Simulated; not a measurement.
# 2H-TaSSe bilayer, 2H (AA'): dipole of the cell against applied field, fitted and tested on a withheld row

System: 2H-TaSSe bilayer, 2H (AA'), 2 Se, 2 Ta and 2 S in the cell. Cell as run: a = 3.332, b = 3.332, c = 27.362 Å, angles 90.0, 90.0, 120.0°, 6 atoms. From the study “2H-TaSSe bilayer (2H stacking) in a perpendicular field”.

Method: plane-wave DFT, LDA, built-in PAW; response to a field along the normal, atoms held. The program's warnings: xc potential rough in thin density. There is no gap over 0.03 eV, with or without the field. The first relaxation ran with spin and lost its moment, and the later runs have none; other magnetic states were not tried. Spin-orbit coupling is left out, which matters for the bands of elements this heavy.

Computed values, one withheld:

| applied field (V/Å) | dipole of the cell (e·Å) |
| --- | --- |
| -0.05 | -0.0399 |
| 0 | -0.0094 |
| 0.05 | 0.0210 |
| 0.1 | 0.0515 |
| 0.2 | ? |
| 0.3 | 0.1733 |

Q: What dipole of the cell should the row at applied field = 0.2 V/Å hold? Fit a suitable law to the other rows.

**Law.** In a weak field the induced dipole is proportional to the field, so the points should lie on a straight line whose intercept is the permanent dipole. In symbols, p = c0 + c1 F, with dipole of the cell in e·Å.

**Fit.** Least squares on 5 rows: the means are 0.08 for F and 0.0393 for the value; the sums about the means are Sxx = 0.073 and Sxy = 0.044465. So c1 = Sxy/Sxx = 0.60911 and c0 = 0.0393 − c1 × 0.08 = -0.0094288.

| applied field (V/Å) | computed | fit | computed − fit |
| --- | --- | --- | --- |
| -0.05 | -0.0399 | -0.03988 | -0.00002 |
| 0 | -0.0094 | -0.00943 | 0.00003 |
| 0.05 | 0.0210 | 0.02103 | -0.00003 |
| 0.1 | 0.0515 | 0.05148 | 0.00002 |
| 0.3 | 0.1733 | 0.17330 | 0.00000 |

The slope, 0.609 e Å²/V, is the response of the cell; times 14.40 eV Å it is a polarisability volume α of 8.77 Å³. Over the cell's area of 9.616 Å², 4πα/A = 11.5 Å, which in a slab model is d (1 − 1/ε).

**Prediction.** At applied field = 0.2 V/Å the law predicts 0.11239 e·Å. The computed value is 0.1124 e·Å, within one unit of its last digit of the prediction. The row lies between fitted rows, so this is an interpolation. The miss is of the size of the rounding of the printed values.

Wall times in the study that this comes from, which may hold more runs than are used here (LDA, TaSeS, 6 atoms, k-mesh 18×18×1, cutoff 420 eV), all on 4 threads of Intel Xeon Platinum 8488C (Sapphire Rapids), shared host:

| run | runs | wall time |
| --- | --- | --- |
| SCF, bands and DOS | 2 | 28 s each |
| SCF and bands | 4 | 14 to 18 s each |

[Hosts, paths, dates, database ids (printed as entryN), source tags and the programs' standing remarks are cut or masked in the printed files.]

[Maps of the electrostatic potential energy from the program leave out the sawtooth potential of an applied field or a dipole correction, so their vacuum need not be flat; planar profiles and work functions include it.]
